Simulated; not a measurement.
# ScB (built on the sites of a database entry of LaIn): cost and accuracy of phonon frequencies, part 3 of 3

Wanted: the same phonon run on ScB (built on the sites of a database entry of LaIn) at several levels of theory.

DFT PBEsol, scalar-relativistic, plane waves, PAW (the session's first sound run).

So far. Step 8 (Relaxation at the next level, cutoff 420 eV, level PBE …): The volume is 13.02 Å³/atom, +3.2 % against the base level. Step 9 (Phonons at this level, cutoff 420 eV, task phonons by …): The highest optical mode at the zone centre (no LO-TO term) is 327.1 cm⁻¹, -22.4 cm⁻¹ against the base run, at a volume +3.2 % from the base. Acoustic zeros apart, the lowest mode solved is real, 75.3 cm⁻¹.

The structure was built from a prototype and need not be the compound's stable phase.

## (10) Relaxation at the next level, cutoff 1116 eV, level BLYP, NC

BLYP is a GGA built for molecules and tends to give solids large cells. Norm-conserving potentials are used, which need a higher cutoff. The cell is relaxed at this level first, starting from the base cell; the level goes from PBEsol, PAW to BLYP, NC, with a cutoff of 1116 eV. More than one thing changes, so a shift can't be laid on one alone.

This step: DFT BLYP, scalar-relativistic, plane waves, norm-conserving pseudopotentials.

The input, input.yaml:

```yaml
crystal:
  lattice:
    - [2.9329852254, 0.0, 0.0]
    - [0.0, 2.9329852254, 0.0]
    - [0.0, 0.0, 2.9329852254]
  atoms:
    - { symbol: Sc, position: [0.5, 0.5, 0.5] }
    - { symbol: B, position: [0.0, 0.0, 0.0] }
kpoints:
  mp_grid: { grid: [16, 16, 16] }
hamiltonian:
  xc: blyp
  pseudopotentials: { kind: nc }
scf:
  occupations: { method: methfessel_paxton, width: 0.2 }
output:
  forces: true
  stress: true
  eigenvalues: true
relax:
  adjacent_minimum: "off"
  f_tol: 0.001
  max_steps: 60
  cell: { stress_tol: 0.01 }
```

Command:

```bash
> dft run input.yaml --threads 8 --pin off --max-ram 14336MiB --backend cpu --events-out ev --progress --plain --runs-dir out
```

Numbers of over 12 decimals in the logs are rounded to 6 here.

The program printed:

```text
[...]
Crystal: 2 atoms, lattice volume = 25.231 Å³
Basis set: ecut = 1116 eV, 2103 PW (Γ), exchange–correlation on 64×64×64 points (8 copies of the dense FFT grid, shifted against one another)
Bands: 11, of which v1, the nominal top of the filled ones, is band 7 counted from 1 (6 counted from 0)
Symmetry: 48 space group operations
[...]
k-points: 165 of 4096
[...]
k-point 164: bands = [... 3 lower, -16.2348, 8.3484, 8.3484, 8.3484, 9.1686, 16.7731, 16.7731, 18.9148]
--- Relaxed structure (6 steps of the walk, 6 accepted, 2 SCFs on fresh bases) ---
[...]
cell:  # Å, volume = 27.1102 Å³
    - [3.004075, 0, 0]
    - [0, 3.004075, 0.0]
    - [0, 0.0, 3.004075]
  atoms:
    - { symbol: Sc, position: [0.5, 0.5, 0.5] }
    - { symbol: B, position: [0, 0, 0] }
[key lines of the parts left out:]
SCF converged after 5 iterations
Free energy (F): -1395.278803 eV
Fermi energy:    11.825678 eV
P = ⅓ Tr σ = 0.0000 GPa (0.000 kbar)
```

It took 9.4 s on 8 threads of Arm Neoverse V2, shared host; peak memory 0.52 GiB; 70 s of CPU time.

Relaxation path:

| step | energy less that of the first step (eV) | largest force component (eV/Å) | pressure (GPa) | volume (Å³) |
| --- | --- | --- | --- | --- |
| 1 | 0.0000 | 0.0000 | 9.26 | 25.23 |
| 2 | -0.0446 | 0.0000 | -2.74 | 27.81 |
| 3 | -0.0507 | 0.0000 | -0.29 | 27.17 |
| 4 | -0.0508 | 0.0000 | 0.01 | 27.10 |
| 5 | -0.0508 | 0.0000 | 0.00 | 27.10 |
| 6* | -0.0512 | 0.0000 | 0.03 | 27.10 |
| 7 | -0.0512 | 0.0000 | 0.00 | 27.11 |
| 8* | -0.0512 | 0.0000 | 0.00 | 27.11 |

Relaxation steps marked * repeat the geometry before them on a plane-wave basis chosen anew for their cell, so energy and pressure can jump there.

The run keeps the 48 symmetry operations that it works with, so distortions that break them were not tested.

| conventional cell, symmetrised | before | after | change |
| --- | --- | --- | --- |
| a (Å) | 2.933 | 3.004 | +2.4 % |
| b (Å) | 2.933 | 3.004 | +2.4 % |
| c (Å) | 2.933 | 3.004 | +2.4 % |
| volume (Å³/atom) | 12.62 | 13.56 | +7.4 % |

Final coordinates:

```
Sc B
1.0
     3.00408    0.00000    0.00000
     0.00000    3.00408    0.00000
     0.00000    0.00000    3.00408
Sc B
1 1
Direct
  0.50000 0.50000 0.50000
  0.00000 0.00000 0.00000
```

The volume is 13.56 Å³/atom, +7.4 % against the base level.

The cell grew by 7.4 % in volume.

## (11) Phonons at this level, cutoff 1116 eV, task phonons by linear response

Phonons at this level's own cell.

input.yaml, the sections that differ from step 10:

```yaml
crystal:
  lattice:
    - [3.0040753723, 0.0, 0.0]
    - [0.0, 3.0040753723, 0.0]
    - [0.0, 0.0, 3.0040753723]
  atoms:
    - { symbol: Sc, position: [0.5, 0.5, 0.5] }
    - { symbol: B, position: [0.0, 0.0, 0.0] }
output:
  eigenvalues: true
phonons:
  method: dfpt
  qmesh: [2, 2, 2]
  temperatures: { t_max: 1000, t_step: 50 }
  qpath:
    path:
      - [[0.0, 0.0, 0.0], [0.0, 0.5, 0.0], [0.5, 0.5, 0.0], [0.0, 0.0, 0.0], [0.5, 0.5, 0.5], [0.0, 0.5, 0.0]]
      - [[0.5, 0.5, 0.5], [0.5, 0.5, 0.0]]
    npoints: 10
# kpoints, hamiltonian, scf: as in step 10
# relax: removed
```

The program printed:

```text
[...]
Crystal: 2 atoms, lattice volume = 27.110 Å³
Basis set: ecut = 1116 eV, 2301 PW (Γ), exchange–correlation on 72×72×72 points (8 copies of the dense FFT grid, shifted against one another)
Bands: 11, of which v1, the nominal top of the filled ones, is band 7 counted from 1 (6 counted from 0)
Symmetry: 48 space group operations
k-points: 165 of 4096
[...]
k-point 164: bands = [... 3 lower, -16.2348, 8.3484, 8.3484, 8.3484, 9.1686, 16.7731, 16.7731, 18.9148]
[...]
ASR residual: 1.661e-5 → 0.000e0 eV/Å²; symmetrization residual: 9.916e-7 eV/Å²
  ASR residual per site (eV/Å²): 1.66e-5 1.48e-5
  Γ frequencies (cm⁻¹): 0.00 0.00 0.00 270.26 270.26 270.26
--- Phonons (arbitrary-q DFPT): 4 irreducible q on the 2×2×2 mesh ---
[...]
interpolated dispersion: 62 rows × 6 modes
[...]
[key lines of the parts left out:]
SCF converged after 9 iterations
Free energy (F): -1395.278803 eV
Fermi energy:    11.825678 eV
```

It took 57 s on 8 threads; peak memory 2 GiB.

The highest optical mode at the zone centre (no LO-TO term) is 270.3 cm⁻¹, -79.3 cm⁻¹ against the base run, at a volume +7.4 % from the base. Acoustic zeros apart, the lowest mode solved is real, 44.0 cm⁻¹.

## (12) Relaxation at the next level, cutoff 500 eV, level r2SCAN+rVV10, PAW

The meta-GGA r2SCAN uses the kinetic energy density and often gives cells nearer experiment than a GGA. The rVV10 kernel adds long-range dispersion to the meta-GGA, which matters where layers or molecules are weakly bound. The cell is relaxed at this level first, starting from the base cell; the level goes from PBEsol, PAW to r2SCAN+rVV10, PAW, with a cutoff of 500 eV. More than one thing changes, so a shift can't be laid on one alone.

This step: DFT r2SCAN+rVV10, scalar-relativistic, plane waves, PAW.

The input, input.yaml:

```yaml
crystal:
  lattice:
    - [2.9329852254, 0.0, 0.0]
    - [0.0, 2.9329852254, 0.0]
    - [0.0, 0.0, 2.9329852254]
  atoms:
    - { symbol: Sc, position: [0.5, 0.5, 0.5] }
    - { symbol: B, position: [0.0, 0.0, 0.0] }
kpoints:
  mp_grid: { grid: [16, 16, 16] }
hamiltonian:
  xc: r2scan
  dispersion: rvv10
scf:
  occupations: { method: methfessel_paxton, width: 0.2 }
output:
  forces: true
  stress: true
  eigenvalues: true
relax:
  adjacent_minimum: "off"
  f_tol: 0.001
  max_steps: 60
  cell: { stress_tol: 0.01 }
```

The program printed:

```text
[...]
Crystal: 2 atoms, lattice volume = 25.231 Å³
Basis set: ecut = 500 eV, 619 PW (Γ), exchange–correlation on 96×96×96 points (64 copies of the dense FFT grid, shifted against one another)
Bands: 11, of which v1, the nominal top of the filled ones, is band 7 counted from 1 (6 counted from 0)
Symmetry: 48 space group operations
[...]
k-points: 165 of 4096
[...]
k-point 164: bands = [... 3 lower, -16.9168, 8.1273, 8.1273, 8.1273, 9.3001, 17.6970, 17.6970, 19.6056]
--- Relaxed structure (4 steps of the walk, 4 accepted, 1 SCFs on fresh bases) ---
[...]
cell:  # Å, volume = 25.9171 Å³
    - [2.959345, 0, 0]
    - [0, 2.959345, 0.0]
    - [0, 0.0, 2.959345]
  atoms:
    - { symbol: Sc, position: [0.5, 0.5, 0.5] }
    - { symbol: B, position: [0, 0, 0] }
[key lines of the parts left out:]
SCF converged after 6 iterations
Free energy (F): -2296.397334 eV
Fermi energy:    12.134055 eV
P = ⅓ Tr σ = 0.0049 GPa (0.049 kbar)
```

Run time: 4.9 s. Hardware: 8 threads; peak memory 0.5 GiB.

The steps of the relaxation:

| step | energy less that of the first step (eV) | largest force component (eV/Å) | pressure (GPa) | volume (Å³) |
| --- | --- | --- | --- | --- |
| 1 | 0.0000 | 0.0000 | 3.62 | 25.23 |
| 2 | -0.0057 | 0.0000 | -1.44 | 26.22 |
| 3 | -0.0072 | 0.0000 | -0.06 | 25.93 |
| 4 | -0.0072 | 0.0000 | 0.00 | 25.92 |
| 5* | -0.0076 | 0.0000 | 0.00 | 25.92 |

Relaxation steps marked * repeat the geometry before them on a plane-wave basis chosen anew for their cell, so energy and pressure can jump there.

The run keeps the 48 symmetry operations that it works with, so distortions that break them were not tested.

| conventional cell, symmetrised | before | after | change |
| --- | --- | --- | --- |
| a (Å) | 2.933 | 2.959 | +0.9 % |
| b (Å) | 2.933 | 2.959 | +0.9 % |
| c (Å) | 2.933 | 2.959 | +0.9 % |
| volume (Å³/atom) | 12.62 | 12.96 | +2.7 % |

Final coordinates:

```
Sc B
1.0
     2.95935    0.00000    0.00000
     0.00000    2.95935    0.00000
     0.00000    0.00000    2.95935
Sc B
1 1
Cartesian
  1.4797 1.4797 1.4797
  0.0000 0.0000 0.0000
```

The volume is 12.96 Å³/atom, +2.7 % against the base level.

The cell grew by 2.7 % in volume.

## (13) Phonons at this level, cutoff 500 eV, task phonons by finite displacements

Phonons at this level's own cell. They come from finite displacements.

input.yaml, the sections that differ from step 12:

```yaml
crystal:
  lattice:
    - [2.9593450667, 0.0, 0.0]
    - [0.0, 2.9593450667, 0.0]
    - [0.0, 0.0, 2.9593450667]
  atoms:
    - { symbol: Sc, position: [0.5, 0.5, 0.5] }
    - { symbol: B, position: [0.0, 0.0, 0.0] }
output:
  eigenvalues: true
phonons:
  method: fd
  qmesh: [2, 2, 2]
  temperatures: { t_max: 1000, t_step: 50 }
  qpath:
    path:
      - [[0.0, 0.0, 0.0], [0.0, 0.5, 0.0], [0.5, 0.5, 0.0], [0.0, 0.0, 0.0], [0.5, 0.5, 0.5], [0.0, 0.5, 0.0]]
      - [[0.5, 0.5, 0.5], [0.5, 0.5, 0.0]]
    npoints: 10
# kpoints, hamiltonian, scf: as in step 12
# relax: removed
```

The program printed:

```text
[...]
Crystal: 4 atoms, lattice volume = 51.834 Å³
Basis set: ecut = 500 eV, 1333 PW (Γ), exchange–correlation on 125×125×250 points (125 copies of the dense FFT grid, shifted against one another)
Bands: 20, of which v1, the nominal top of the filled ones, is band 14 counted from 1 (13 counted from 0)
Symmetry: 32 space group operations
k-points: 225 of 2048
[...]
rVV10 density: all electrons in the spheres
[...]
symmetry images taken by strict's conditions (phonons.symmetry_images: auto; settled by no image being taken that strict refuses)
[...]
q = [0.0000, 0.0000, 0.0000] (star 1, supercell 1; hermiticity 0.00e0, symmetrization 1.17e-6): -0.00 -0.00 -0.00 338.97 338.97 338.97
[...]
joined force constants: q→R imaginary residual 2.80e-17
[...]
[key lines of the parts left out:]
SCF converged after 2 iterations
Free energy (F): -4592.794669 eV
Fermi energy:    12.134055 eV
```

Elapsed: 78 s, on 8 threads; peak memory 1.4 GiB; 9.8 min of CPU time.

Patterns of degenerate modes are one choice out of their space. The modes at Γ (shares of kinetic energy by element, %):

| mode | frequency (cm⁻¹) | symmetry | Sc % | B % |
| --- | --- | --- | --- | --- |
| 1 | 0.0 | acoustic | 81 | 19 |
| 2 | 0.0 | acoustic | 81 | 19 |
| 3 | 0.0 | acoustic | 81 | 19 |
| 4 | 339.0 | T1u | 19 | 81 |
| 5 | 339.0 | T1u | 19 | 81 |
| 6 | 339.0 | T1u | 19 | 81 |

The highest optical mode at the zone centre (no LO-TO term) is 339.0 cm⁻¹, -10.6 cm⁻¹ against the base run, at a volume +2.7 % from the base. Acoustic zeros apart, the lowest mode solved is real, 76.2 cm⁻¹.

## (14) The series together

Times are for 8 threads of Arm Neoverse V2, shared host. The series side by side:

| no. | level | highest optical mode at the zone centre (no LO-TO term) (cm⁻¹) | volume per atom (Å³) | time | memory (GiB) |
| --- | --- | --- | --- | --- | --- |
| 1 | PBEsol, PAW | 349.5 | 12.62 | 17 s | 0.87 |
| 2 | LDA, PAW | 359.9 | 12.23 | 16 s | 0.86 |
| 3 | PBE, PAW | 327.1 | 13.02 | 17 s | 0.88 |
| 4 | BLYP, NC | 270.3 | 13.56 | 57 s | 2.0 |
| 5 | r2SCAN+rVV10, PAW | 339.0 | 12.96 | 78 s | 1.4 |

The runs together. Table of phonon density of states by wavenumber; read off at these points; values in 1/cm⁻¹/cell:

| wavenumber (cm⁻¹) | PBEsol, PAW | LDA, PAW | PBE, PAW | BLYP, NC | r2SCAN+rVV10, PAW |
| --- | --- | --- | --- | --- | --- |
| 20.0 | 4.5e-5 | 4.0e-5 | 6.0e-5 | 9.5e-5 | 5.5e-5 |
| 40.0 | 3.2e-4 | 3.0e-4 | 3.6e-4 | 5.1e-4 | 3.4e-4 |
| 60.0 | 8.1e-4 | 7.7e-4 | 9.2e-4 | 0.00215 | 8.6e-4 |
| 80.0 | 0.00165 | 0.00156 | 0.00219 | 0.00536 | 0.00198 |
| 100.0 | 0.00439 | 0.00379 | 0.00583 | 0.0159 | 0.00520 |
| 120.0 | 0.0168 | 0.0191 | 0.0217 | 0.0215 | 0.0163 |
| 127.5 | 0.0287 | 0.0293 | 0.0341 | 0.0160 | 0.0332 |
| 132.5 | 0.0318 | 0.0318 | 0.0227 | 0.0145 | 0.0286 |
| 140.0 | 0.0225 | 0.0243 | 0.0179 | 0.0147 | 0.0191 |
| 160.0 | 0.0199 | 0.0188 | 0.0237 | 0.0170 | 0.0225 |
| 180.0 | 0.0146 | 0.0157 | 0.0144 | 0.0201 | 0.0148 |
| 192.5 | 0.0138 | 0.0139 | 0.0155 | 0.0370 | 0.0148 |
| 200.0 | 0.0154 | 0.0149 | 0.0186 | 0.0307 | 0.0173 |
| 217.5 | 0.0250 | 0.0226 | 0.0239 | 0.0138 | 0.0261 |
| 220.0 | 0.0232 | 0.0214 | 0.0219 | 0.0128 | 0.0234 |
| 240.0 | 0.0130 | 0.0135 | 0.0111 | 0.00671 | 0.0121 |
| 260.0 | 0.00760 | 0.00781 | 0.00650 | 0.00141 | 0.00703 |
| 280.0 | 0.0045 | 0.00489 | 0.00332 | 0.0160 | 0.00385 |
| 300.0 | 0.00177 | 0.00259 | 4.4e-4 | 0.0151 | 6.0e-4 |
| 320.0 | 2.2e-4 | 4.0e-4 | 0.00445 | 0.0117 | 8.5e-5 |
| 340.0 | 0.00210 | 5.0e-5 | 0.0183 | 0.0107 | 0.0230 |
| 347.5 | 0.0232 | 0 | 0.0179 | 0.0108 | 0.0181 |
| 360.0 | 0.0193 | 0.0219 | 0.0168 | 0.0108 | 0.0171 |
| 380.0 | 0.0178 | 0.0184 | 0.0129 | 0.0118 | 0.0132 |
| 400.0 | 0.0133 | 0.0145 | 0.0125 | 0.0137 | 0.0119 |
| 420.0 | 0.0128 | 0.0125 | 0.0139 | 0.0188 | 0.0121 |
| 440.0 | 0.0146 | 0.0127 | 0.0187 | 0.0280 | 0.0137 |
| 447.5 | 0.0167 | 0.0134 | 0.0195 | 0.0308 | 0.0149 |
| 460.0 | 0.0182 | 0.0160 | 0.0221 | 0.0111 | 0.0181 |
| 477.5 | 0.0212 | 0.0180 | 0.0304 | - | 0.0211 |
| 480.0 | 0.0223 | 0.0184 | 0.0244 | - | 0.0220 |
| 492.5 | 0.0315 | 0.0225 | 0.00888 | - | 0.0304 |
| 500.0 | 0.0201 | 0.0272 | 0.00155 | - | 0.0198 |
| 507.5 | 0.0120 | 0.0294 | - | - | 0.0115 |
| 520.0 | 0.00141 | 0.0126 | - | - | - |

The runs together, line C_V. Table of C_V by temperature; values in J/mol-atom/K:

| temperature (K) | PBEsol, PAW | LDA, PAW | PBE, PAW | BLYP, NC | r2SCAN+rVV10, PAW |
| --- | --- | --- | --- | --- | --- |
| 0 | 0 | 0 | 0 | 0 | 0 |
| 50 | 2.50 | 2.49 | 2.64 | 3.30 | 2.54 |
| 100 | 8.44 | 8.30 | 8.81 | 9.98 | 8.56 |
| 150 | 13.3 | 13.1 | 13.8 | 15.0 | 13.4 |
| 200 | 16.7 | 16.5 | 17.2 | 18.1 | 16.9 |
| 250 | 19.0 | 18.8 | 19.4 | 20.1 | 19.1 |
| 300 | 20.5 | 20.3 | 20.8 | 21.4 | 20.6 |
| 350 | 21.5 | 21.4 | 21.8 | 22.2 | 21.6 |
| 400 | 22.2 | 22.1 | 22.4 | 22.8 | 22.3 |
| 450 | 22.8 | 22.7 | 22.9 | 23.2 | 22.8 |
| 500 | 23.1 | 23.1 | 23.3 | 23.5 | 23.2 |
| 550 | 23.4 | 23.4 | 23.6 | 23.8 | 23.5 |
| 600 | 23.7 | 23.6 | 23.8 | 24.0 | 23.7 |
| 650 | 23.8 | 23.8 | 23.9 | 24.1 | 23.9 |
| 700 | 24.0 | 23.9 | 24.1 | 24.2 | 24.0 |
| 750 | 24.1 | 24.1 | 24.2 | 24.3 | 24.1 |
| 800 | 24.2 | 24.2 | 24.3 | 24.4 | 24.2 |
| 850 | 24.3 | 24.3 | 24.3 | 24.4 | 24.3 |
| 900 | 24.4 | 24.3 | 24.4 | 24.5 | 24.4 |
| 950 | 24.4 | 24.4 | 24.5 | 24.5 | 24.4 |
| 1000 | 24.5 | 24.4 | 24.5 | 24.6 | 24.5 |

## (15) The ladder

All rungs together, with their cost.

Cost is the CPU time of the rung's last relaxation and its phonon run, which differ in method or in what they compute, so the costs are not like for like. Ladder, by row:

| level | volume (Å³/atom) | gap on mesh (eV) | highest optical mode at Γ (cm⁻¹) | lowest solved mode, acoustic zeros apart (cm⁻¹) | highest frequency (cm⁻¹) | zero-point energy (eV/cell) | mean ε∞ | core-minutes |
| --- | --- | --- | --- | --- | --- | --- | --- | --- |
| PBEsol, PAW | 12.62 | 0 | 349.5 | 86.8 | 519.1 | – | – | 2 |
| LDA, PAW | 12.23 | 0 | 359.9 | 92.7 | 534.8 | – | – | 2.1 |
| PBE, PAW | 13.02 | 0 | 327.1 | 75.3 | 499.1 | – | – | 2.2 |
| BLYP, NC | 13.55 | 0 | 270.3 | 44 | 468.8 | – | – | 8.5 |
| r2SCAN+rVV10, PAW | 12.96 | 0 | 339 | 76.2 | 518.3 | – | – | 10.3 |

## (16) Outcome

| Item | Value |
| --- | --- |
| highest optical mode at the zone centre (no LO-TO term), PBEsol, PAW | 350 cm⁻¹ |
| highest optical mode at the zone centre (no LO-TO term), LDA, PAW | 360 cm⁻¹ |
| highest optical mode at the zone centre (no LO-TO term), PBE, PAW | 327 cm⁻¹ |
| highest optical mode at the zone centre (no LO-TO term), BLYP, NC | 270 cm⁻¹ |
| highest optical mode at the zone centre (no LO-TO term), r2SCAN+rVV10, PAW | 339 cm⁻¹ |

**Reading.** Across the rungs the highest optical mode at the zone centre (no LO-TO term) spans 270 cm⁻¹ (BLYP, NC) to 360 cm⁻¹ (LDA, PAW), a spread of 25.6 % of the base value, while the cell spans 12.23 (LDA, PAW) to 13.56 Å³/atom (BLYP, NC). Rung by rung, a larger cell goes with a softer mode, which suggests that volume drives much of the spread. The phonon runs cost from 1.8 min (LDA, PAW) to 9.8 min (r2SCAN+rVV10, PAW) of CPU time. The rungs differ in method, mesh or in what they compute (field response, Raman tensors), so these times are not like for like. With no gap, or one that is small against the smearing, the frequencies hang on the k mesh and the smearing, most of all near Kohn anomalies. A phonon run warned that its eigensolver left some bands unconverged in a pass. The starting cell was built on a prototype and not taken from a measurement, so the phase need not exist. These are harmonic frequencies at zero temperature: anharmonic shifts, linewidths and thermal expansion are left out.

[Logs are printed without paths, hosts, clocks, repeated set-up lines and the standing remarks that a program may print on its own settings, such as how far it seeks lower states.]

[Hosts, paths, dates, database ids (printed as entryN), source tags and the programs' standing remarks are cut or masked in the printed files.]
